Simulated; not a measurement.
# H on Al(111): change of the work function, part 3 of 3

Aim: the work function of Al(111) at several coverages of H (fcc site), and the dipole that each adsorbate carries.

Plane-wave DFT, PBE, built-in PAW.

So far, work function, upper face (eV): step 2 (the clean slab) 4.02; step 3 (17 atoms, coverage 0.25 ML, cell 2x2) 3.94.

## (4) Adsorbate added, k-mesh 12×12×1, coverage 1 ML

System of this step: Al4H (H/Al(111)). The cell holds 5 atoms: 4 Al and 1 H. Its edges and angles: a = 2.864 Å, b = 2.864 Å, c = 25.558 Å, α = 90.0°, β = 90.0°, γ = 60.0°. Vacuum lies along c.

Another coverage, to see how the dipoles act on each other as their distance changes.

input.yaml

```yaml
crystal:
  lattice:
    - [2.8637824638, 0.0, 0.0]
    - [1.4318912319, 2.4801083646, 0.0]
    - [0.0, 0.0, 25.557512226]
  atoms:
    - { symbol: Al, position: [0.0, 0.0, 0.3521469508] }
    - { symbol: Al, position: [0.3333333333, 0.3333333333, 0.4436374124] }
    - { symbol: Al, position: [0.6666666667, 0.6666666667, 0.5330706518] }
    - { symbol: Al, position: [0.0, 0.0, 0.6243765858] }
    - { symbol: H, position: [0.3333333333, 0.3333333333, 0.6478530492] }
kpoints:
  mp_grid: { grid: [12, 12, 1] }
hamiltonian:
  xc: pbe
scf:
  occupations: { method: fermi_dirac, width: 0.1 }
  convergence: { dr2_threshold: 1.0e-08 }
efield:
  axis: 3
  dipole_correction: true
  ramp_position: 0.97
  ramp_width: 0.06
relax:
  f_tol: 0.02
  max_steps: 60
  constraints: [{ sites: [0, 1] }]
output:
  write_potential: true
  write_density: true
  volumetric_format: npy
```

Started as:

```console
dft run input.yaml --threads 2 --pin off --max-ram 3072MiB --backend cpu --events-out ev --progress --plain --runs-dir out
```

Numbers of over 12 decimals in the logs are rounded to 6 here.

The log of the run:

```text
[...]
Crystal: 5 atoms, lattice volume = 181.522 Å³
Basis set: ecut = 420 eV, 3565 PW (Γ), exchange–correlation on 40×40×360 points (8 copies of the dense FFT grid, shifted against one another)
Bands: 12, of which v1, the nominal top of the filled ones, is band 7 counted from 1 (6 counted from 0)
Symmetry: 6 space group operations
[...]
k-points: 19 of 144 (time reversal used)
[...]
SCF iter   1: F=—  HF=-2164.601702 eV  |F-HF|=—  |Δ(HF+E_count)|=         —  Δρ=3.16e-3  dr2=8.51e-1  ethr=1.77e-3  p=0.019 e·Å  D=1.92e-2 V/Å  ΔV_dip=-0.49 eV  dr2_dipole=3.30e-1  V_vac-E_F(+/−)=3.64/4.13 eV  ⟨swp⟩=8.6  Hψ=2023  notcnv=0
[...]
SCF iter   8: F=-2164.576776 eV  HF=-2164.576776 eV  |F-HF|=2.12e-9  |Δ(HF+E_count)|=   6.50e-9  Δρ=3.91e-7  dr2=7.92e-10  ethr=7.69e-11  p=0.033 e·Å  D=3.28e-2 V/Å  ΔV_dip=-0.84 eV  dr2_dipole=4.23e-13  V_vac-E_F(+/−)=3.26/4.10 eV  ⟨swp⟩=9.3  Hψ=1353  notcnv=0
SCF 1 converged in 8 iterations: F = -2164.576776 eV  dr2 = 7.92e-10
[...]
relax step   1: F+E_penalty+E_count = -2164.57677575 eV  Δ(F+E_penalty+E_count) = +0.000e0 eV  max|allowed force component| = 1.215e0 eV/Å  Δτ_max = 0.0000 Å  (8 SCF iters, accepted)
[...]
SCF iter   8: F=-2164.787647 eV  HF=-2164.787647 eV  |F-HF|=1.22e-9  |Δ(HF+E_count)|=   2.01e-8  Δρ=2.84e-7  dr2=3.93e-10  ethr=7.69e-11  p=0.024 e·Å  D=2.37e-2 V/Å  ΔV_dip=-0.61 eV  dr2_dipole=1.44e-11  V_vac-E_F(+/−)=3.53/4.14 eV  ⟨swp⟩=9.2  Hψ=1381  notcnv=0
SCF 2 converged in 8 iterations: F = -2164.787647 eV  dr2 = 3.93e-10
[...]
relax step   2: F+E_penalty+E_count = -2164.78764683 eV  Δ(F+E_penalty+E_count) = -2.109e-1 eV  max|allowed force component| = 4.950e-1 eV/Å  Δτ_max = 0.1910 Å  (8 SCF iters, accepted)
[...]
SCF iter   8: F=-2164.826256 eV  HF=-2164.826256 eV  |F-HF|=2.22e-9  |Δ(HF+E_count)|=   5.06e-9  Δρ=7.16e-7  dr2=2.65e-9  ethr=7.69e-11  p=0.010 e·Å  D=1.02e-2 V/Å  ΔV_dip=-0.26 eV  dr2_dipole=2.82e-10  V_vac-E_F(+/−)=3.92/4.18 eV  ⟨swp⟩=9.3  Hψ=1351  notcnv=0
SCF 3 converged in 8 iterations: F = -2164.826256 eV  dr2 = 2.65e-9
relax step   3: F+E_penalty+E_count = -2164.82625604 eV  Δ(F+E_penalty+E_count) = -3.861e-2 eV  max|allowed force component| = 1.641e-1 eV/Å  Δτ_max = 0.1922 Å  (8 SCF iters, accepted)
[...]
relax step   4: F+E_penalty+E_count = -2164.82846758 eV  Δ(F+E_penalty+E_count) = -2.212e-3 eV  max|allowed force component| = 4.680e-2 eV/Å  Δτ_max = 0.1132 Å  (7 SCF iters, accepted)
SCF iter   1: F=—  HF=-2164.832751 eV  |F-HF|=—  |Δ(HF+E_count)|=         —  Δρ=1.95e-3  dr2=3.16e-2  ethr=2.09e-3  p=0.013 e·Å  D=1.30e-2 V/Å  ΔV_dip=-0.33 eV  dr2_dipole=6.62e-3  V_vac-E_F(+/−)=3.87/4.21 eV  ⟨swp⟩=3.3  Hψ=895  notcnv=0  defer=1
[...]
SCF iter   7: F=-2164.830106 eV  HF=-2164.830106 eV  |F-HF|=2.87e-9  |Δ(HF+E_count)|=   2.05e-8  Δρ=4.45e-7  dr2=1.08e-9  ethr=7.69e-11  p=0.013 e·Å  D=1.26e-2 V/Å  ΔV_dip=-0.32 eV  dr2_dipole=1.68e-10  V_vac-E_F(+/−)=3.87/4.20 eV  ⟨swp⟩=9.1  Hψ=1352  notcnv=0
SCF 5 converged in 7 iterations: F = -2164.830106 eV  dr2 = 1.08e-9
relax step   5: F+E_penalty+E_count = -2164.83010551 eV  Δ(F+E_penalty+E_count) = -1.638e-3 eV  max|allowed force component| = 1.293e-2 eV/Å  Δτ_max = 0.0530 Å  (7 SCF iters, accepted)
[...]
SCF converged after 7 iterations
Free energy (F): -2164.830106 eV
[...]
Internal energy: -2164.758112 eV  (E = F + TS)
E sigma→0 (E₀):  -2164.794109 eV
Entropy (-TS):   -0.071994 eV (-14.399 meV/atom)
Fermi energy:    0.504121 eV
Dipole field:    D = 0.012585 V/Å  (p = 0.012624 e·Å, saw-weighted, corrected)
Work function:   Φ+ = 3.8732 eV   Φ− = 4.1948 eV
[...]
--- Forces (eV/Å), atoms counted from 1 ---
  atom   1  Al    -0.00000000     0.00000000    -0.09275072
  atom   2  Al     0.00000000     0.00000000     0.08455247
  atom   3  Al     0.00000000     0.00000000     0.01292625
  atom   4  Al    -0.00000000     0.00000000    -0.00754689
  atom   5  H      0.00000000    -0.00000000     0.00281634
  max |Σ_I F_I| component: 2.55e-6 eV/Å
--- Band table (eV; the first three rows and the last of 19) ---
  k-point 0: bands = [... 3 lower, -6.2562, -3.6715, -0.6300, 2.2236, 3.8037, 4.3996, 5.2163, 5.4369, ... 1 higher]
  k-point 1: bands = [... 3 lower, -6.0979, -3.5179, -0.4778, 2.3773, 3.9604, 4.5644, 5.3709, 5.5967, ... 1 higher]
  k-point 2: bands = [... 3 lower, -5.6261, -3.0601, -0.0303, 2.8181, 4.3656, 5.0317, 5.4296, 5.8103, ... 1 higher]
  k-point 18: bands = [... 3 lower, -2.2395, -1.8658, -1.6162, -1.2998, -0.1345, 0.5474, 1.4585, 1.9754, ... 1 higher]
--- Relaxed structure (5 steps of the walk, 5 accepted, 0 SCFs on fresh bases) ---
  F+E_penalty+E_count = -2164.83010551 eV   max|allowed force component| = 1.293e-2 eV/Å
  atoms:
[...]
- { symbol: Al, position: [0.333333, 0.333333, 0.443637] }
    - { symbol: Al, position: [0.666667, 0.666667, 0.535450] }
    - { symbol: Al, position: [-1.482371640032413e-17, -1.48198096058343e-17, 0.624332] }
    - { symbol: H, position: [0.333333, 0.333333, 0.663956] }
```

The job ended after 11 s (2 threads of Arm Neoverse V1, shared host; peak memory 0.36 GiB; 21 s of CPU time).

Step by step:

| step | energy less that of the first step (eV) | largest force component (eV/Å) |
| --- | --- | --- |
| 1 | 0.0000 | 1.2148 |
| 2 | -0.2109 | 0.4950 |
| 3 | -0.2495 | 0.1641 |
| 4 | -0.2517 | 0.0468 |
| 5 | -0.2533 | 0.0129 |

Forces are held to the 6 operations that the run works with; a distortion that breaks them can't arise in this run.

The atoms that moved most (Å):

| atom | dx | dy | dz | length |
| --- | --- | --- | --- | --- |
| H5 | 0.000 | 0.000 | 0.412 | 0.412 |
| Al3 | 0.000 | 0.000 | 0.061 | 0.061 |

This step gave:

```yaml
energy_at_zero_smearing: -2164.7941 eV
work_function_upper_face: 3.873 eV
work_function_lower_face: 4.195 eV
dipole_along_the_normal: 0.01262 e·Å
step_between_the_vacuum_levels: -0.3216 eV
```

Running mean over 2.338 Å of the planar mean; the ramp of the sawtooth is left out. Table of electron's electrostatic potential energy less the Fermi level by z:

z (Å), electron's electrostatic potential energy less the Fermi level (eV) and a bar from the least value:
```
      3.0       4.20 ##############################
      3.5       4.19 ##############################
      4.0       4.19 ##############################
      4.5       4.19 ##############################
      5.0       4.19 ##############################
      5.5       4.17 ##############################
      6.0       4.09 ##############################
      6.5       3.85 #############################
      7.0       3.05 ##########################
      7.5       1.11 #####################
      8.0      -1.28 #############
      8.5      -3.41 #######
      9.0      -4.36 ####
      9.5      -4.52 ###
     10.0      -4.54 ###
     10.5      -4.56 ###
     11.0      -4.56 ###
     11.5      -4.55 ###
     12.0      -4.51 ###
     12.5      -4.50 ###
     13.0      -4.51 ###
     13.5      -4.56 ###
     14.0      -4.70 ###
     14.5      -4.89 ##
     15.0      -5.02 ##
     15.5      -5.17 #
     16.0      -5.58 
     16.5      -4.82 ##
     17.0      -2.67 #########
     17.5      -0.21 ################
     18.0       2.00 #######################
     18.5       3.37 ###########################
     19.0       3.75 #############################
     19.5       3.84 #############################
     20.0       3.86 #############################
     20.5       3.87 #############################
     21.0       3.87 #############################
     21.5       3.87 #############################
     22.0       3.87 #############################
     22.5       3.87 #############################
```

The relaxation took 5 steps and lowered the energy by 0.25 eV; the largest force on the free atoms ends at 0.013 eV/Å.

The covered face has 3.87 eV, -0.15 eV against the clean one; the bare back face has moved by +0.18 eV, a measure of how thin the slab is.

## (5) Adsorbate added, k-mesh 4×4×1, coverage 0.111 ML

System of this step: Al36H (H/Al(111)). The cell holds 37 atoms: 36 Al and 1 H. Cell: a = 8.591 Å, b = 8.591 Å, c = 25.558 Å, α = 90.0°, β = 90.0°, γ = 60.0°. Vacuum lies along c.

Another coverage, to see how the dipoles act on each other as their distance changes.

input.yaml

```yaml
crystal:
  lattice:
    - [8.5913473915, 0.0, 0.0]
    - [4.2956736957, 7.4403250937, 0.0]
    - [0.0, 0.0, 25.557512226]
  atoms:
    - { symbol: Al, position: [0.0, 0.0, 0.3521469508] }
    - { symbol: Al, position: [0.1111111111, 0.1111111111, 0.4436374124] }
    - { symbol: Al, position: [0.2222222222, 0.2222222222, 0.5330706518] }
    - { symbol: Al, position: [0.0, 0.0, 0.6243765858] }
    - { symbol: Al, position: [0.0, 0.3333333333, 0.3521469508] }
    - { symbol: Al, position: [0.1111111111, 0.4444444444, 0.4436374124] }
    - { symbol: Al, position: [0.2222222222, 0.5555555556, 0.5330706518] }
    - { symbol: Al, position: [0.0, 0.3333333333, 0.6243765858] }
    - { symbol: Al, position: [0.0, 0.6666666667, 0.3521469508] }
    - { symbol: Al, position: [0.1111111111, 0.7777777778, 0.4436374124] }
    - { symbol: Al, position: [0.2222222222, 0.8888888889, 0.5330706518] }
    - { symbol: Al, position: [0.0, 0.6666666667, 0.6243765858] }
    - { symbol: Al, position: [0.3333333333, 0.0, 0.3521469508] }
    - { symbol: Al, position: [0.4444444444, 0.1111111111, 0.4436374124] }
    - { symbol: Al, position: [0.5555555556, 0.2222222222, 0.5330706518] }
    - { symbol: Al, position: [0.3333333333, 0.0, 0.6243765858] }
    - { symbol: Al, position: [0.3333333333, 0.3333333333, 0.3521469508] }
    - { symbol: Al, position: [0.4444444444, 0.4444444444, 0.4436374124] }
    - { symbol: Al, position: [0.5555555556, 0.5555555556, 0.5330706518] }
    - { symbol: Al, position: [0.3333333333, 0.3333333333, 0.6243765858] }
    - { symbol: Al, position: [0.3333333333, 0.6666666667, 0.3521469508] }
    - { symbol: Al, position: [0.4444444444, 0.7777777778, 0.4436374124] }
    - { symbol: Al, position: [0.5555555556, 0.8888888889, 0.5330706518] }
    - { symbol: Al, position: [0.3333333333, 0.6666666667, 0.6243765858] }
    - { symbol: Al, position: [0.6666666667, 0.0, 0.3521469508] }
    - { symbol: Al, position: [0.7777777778, 0.1111111111, 0.4436374124] }
    - { symbol: Al, position: [0.8888888889, 0.2222222222, 0.5330706518] }
    - { symbol: Al, position: [0.6666666667, 0.0, 0.6243765858] }
    - { symbol: Al, position: [0.6666666667, 0.3333333333, 0.3521469508] }
    - { symbol: Al, position: [0.7777777778, 0.4444444444, 0.4436374124] }
    - { symbol: Al, position: [0.8888888889, 0.5555555556, 0.5330706518] }
    - { symbol: Al, position: [0.6666666667, 0.3333333333, 0.6243765858] }
    - { symbol: Al, position: [0.6666666667, 0.6666666667, 0.3521469508] }
    - { symbol: Al, position: [0.7777777778, 0.7777777778, 0.4436374124] }
    - { symbol: Al, position: [0.8888888889, 0.8888888889, 0.5330706518] }
    - { symbol: Al, position: [0.6666666667, 0.6666666667, 0.6243765858] }
    - { symbol: H, position: [0.1111111111, 0.1111111111, 0.6478530492] }
kpoints:
  mp_grid: { grid: [4, 4, 1] }
hamiltonian:
  xc: pbe
scf:
  occupations: { method: fermi_dirac, width: 0.1 }
  convergence: { dr2_threshold: 1.0e-08 }
efield:
  axis: 3
  dipole_correction: true
  ramp_position: 0.97
  ramp_width: 0.06
relax:
  f_tol: 0.02
  max_steps: 60
  constraints:
    - { sites: [0, 1, 4, 5, 8, 9, 12, 13, 16, 17, 20, 21, 24, 25, 28, 29, 32, 33] }
output:
  write_potential: true
  write_density: true
  volumetric_format: npy
```

The log of the run:

```text
[...]
Crystal: 37 atoms, lattice volume = 1633.698 Å³
Basis set: ecut = 420 eV, 31915 PW (Γ), exchange–correlation on 120×120×360 points (8 copies of the dense FFT grid, shifted against one another)
Bands: 92, of which v1, the nominal top of the filled ones, is band 55 counted from 1 (54 counted from 0)
Symmetry: 6 space group operations
[...]
- { symbol: Al, position: [-2.2222224060897133e-11, 0.666667, 0.3521469508] }
[...]
- { symbol: Al, position: [0.666667, 0.666667, 0.3521469508] }
    - { symbol: Al, position: [0.777778, 0.777778, 0.4436374124] }
    - { symbol: Al, position: [0.888679, 0.888679, 0.532614] }
    - { symbol: Al, position: [0.667018, 0.667018, 0.624730] }
    - { symbol: H, position: [0.111111, 0.111111, 0.660099] }
[key lines of the parts left out:]
SCF converged after 5 iterations
Free energy (F): -19359.177877 eV
Fermi energy:    0.393909 eV
Dipole field:    D = 0.002031 V/Å  (p = 0.018337 e·Å, saw-weighted, corrected)
Work function:   Φ+ = 3.9974 eV   Φ− = 4.0493 eV
```

Elapsed: 2.5 min, on 2 threads; peak memory 1.9 GiB; 4.9 min of CPU time.

Relaxation path:

| step | energy less that of the first step (eV) | largest force component (eV/Å) |
| --- | --- | --- |
| 1 | 0.0000 | 0.9286 |
| 2 | -0.1853 | 0.3812 |
| 3 | -0.2126 | 0.1980 |
| 4 | -0.2217 | 0.0366 |
| 5 | -0.2221 | 0.0011 |

Forces are held to the 6 operations that the run works with; a distortion that breaks them can't arise in this run.

The atoms that moved most (Å):

| atom | dx | dy | dz | length |
| --- | --- | --- | --- | --- |
| H37 | 0.000 | 0.000 | 0.313 | 0.313 |
| Al8 | 0.000 | 0.059 | 0.006 | 0.059 |
| Al16 | 0.051 | -0.030 | 0.006 | 0.059 |
| Al4 | -0.051 | -0.030 | 0.006 | 0.059 |
| Al11 | 0.000 | 0.013 | 0.028 | 0.031 |
| Al3 | -0.011 | -0.006 | 0.028 | 0.031 |
| Al27 | 0.011 | -0.006 | 0.028 | 0.031 |
| Al23 | 0.003 | -0.002 | -0.012 | 0.012 |

The relaxed structure:

```cif
data_structure
_symmetry_space_group_name_H-M 'P 1'
_symmetry_Int_Tables_number 1
_cell_length_a 8.5913
_cell_length_b 8.5913
_cell_length_c 25.5575
_cell_angle_alpha 90.000
_cell_angle_beta 90.000
_cell_angle_gamma 60.000
_cell_volume 1633.70
loop_
_atom_site_label
_atom_site_type_symbol
_atom_site_fract_x
_atom_site_fract_y
_atom_site_fract_z
_atom_site_occupancy
Al1 Al 0.00000 0.00000 0.35215 1
Al2 Al 0.11111 0.11111 0.44364 1
Al3 Al 0.22137 0.22137 0.53418 1
Al4 Al 0.99603 0.99603 0.62462 1
Al5 Al 0.00000 0.33333 0.35215 1
Al6 Al 0.11111 0.44444 0.44364 1
Al7 Al 0.22170 0.55582 0.53335 1
Al8 Al 0.99603 0.34128 0.62462 1
Al9 Al 0.00000 0.66667 0.35215 1
Al10 Al 0.11111 0.77778 0.44364 1
Al11 Al 0.22137 0.89060 0.53418 1
Al12 Al 0.99930 0.66702 0.62473 1
Al13 Al 0.33333 0.00000 0.35215 1
Al14 Al 0.44444 0.11111 0.44364 1
Al15 Al 0.55582 0.22170 0.53335 1
Al16 Al 0.34128 0.99603 0.62462 1
Al17 Al 0.33333 0.33333 0.35215 1
Al18 Al 0.44444 0.44444 0.44364 1
Al19 Al 0.55582 0.55582 0.53335 1
Al20 Al 0.33312 0.33312 0.62423 1
Al21 Al 0.33333 0.66667 0.35215 1
Al22 Al 0.44444 0.77778 0.44364 1
Al23 Al 0.55597 0.88868 0.53261 1
Al24 Al 0.33312 0.66710 0.62423 1
Al25 Al 0.66667 0.00000 0.35215 1
Al26 Al 0.77778 0.11111 0.44364 1
Al27 Al 0.89060 0.22137 0.53418 1
Al28 Al 0.66702 0.99930 0.62473 1
Al29 Al 0.66667 0.33333 0.35215 1
Al30 Al 0.77778 0.44444 0.44364 1
Al31 Al 0.88868 0.55597 0.53261 1
Al32 Al 0.66710 0.33312 0.62423 1
Al33 Al 0.66667 0.66667 0.35215 1
Al34 Al 0.77778 0.77778 0.44364 1
Al35 Al 0.88868 0.88868 0.53261 1
Al36 Al 0.66702 0.66702 0.62473 1
H37 H 0.11111 0.11111 0.66010 1
```

The relaxation took 5 steps and lowered the energy by 0.22 eV; the largest force on the free atoms ends at 0.0011 eV/Å.

The covered face has 4.00 eV, -0.02 eV against the clean one; the bare back face has moved by +0.03 eV, a measure of how thin the slab is.

## (6) Work function against coverage

This step: plane-wave DFT, PBE, built-in PAW; work function against coverage.

The runs are now put side by side.

This step gave:

| Property | Result |
| --- | --- |
| work function of the clean face | 4.021 eV |
| largest change of the work function | -0.1474 eV |

The work function of the covered face by coverage:

| coverage (adsorbates/nm²) | work function of the covered face (eV) |
| --- | --- |
| 0.00 | 4.02 |
| 1.56 | 4.00 |
| 3.52 | 3.94 |
| 14.08 | 3.87 |

The dipole per adsorbate comes from the change of the cell's dipole. Coverage, by row:

| coverage (1/nm²) | coverage (ML) | work function (eV) | change (eV) | dipole per adsorbate, positive end outwards (debye) | mean height of the added atoms over the highest substrate atom (Å) |
| --- | --- | --- | --- | --- | --- |
| 1.564 | 0.1111 | 3.997 | -0.02308 | 0.091 | 0.904 |
| 3.52 | 0.25 | 3.943 | -0.07715 | 0.089 | 0.9095 |
| 14.08 | 1 | 3.873 | -0.1474 | 0.061 | 1.013 |

## (7) Summary of results

| Quantity | Value |
| --- | --- |
| work function of the clean face | 4.02 eV |
| work function at 0.11 ML | 4.00 eV |
| work function at 0.25 ML | 3.94 eV |
| work function at 1 ML | 3.87 eV |
| dipole per adsorbate at 0.11 ML, positive end outwards | 0.09 D |

In words: H changes the work function of Al(111) by less than 0.15 eV at every coverage run, which is within the error of so thin a slab. The slab has 4 layers, at the tabulated experimental lattice constant, one starting site was run, and quantum-size effects of a slab this thin can reach one or two tenths of an eV.

[Logs are printed without paths, hosts, clocks, repeated set-up lines and the standing remarks that a program may print on its own settings, such as how far it seeks lower states.]

[Hosts, paths, dates, database ids (printed as entryN), source tags and the programs' standing remarks are cut or masked in the printed files.]

[Maps of the electrostatic potential energy from the program leave out the sawtooth potential of an applied field or a dipole correction, so their vacuum need not be flat; planar profiles and work functions include it.]
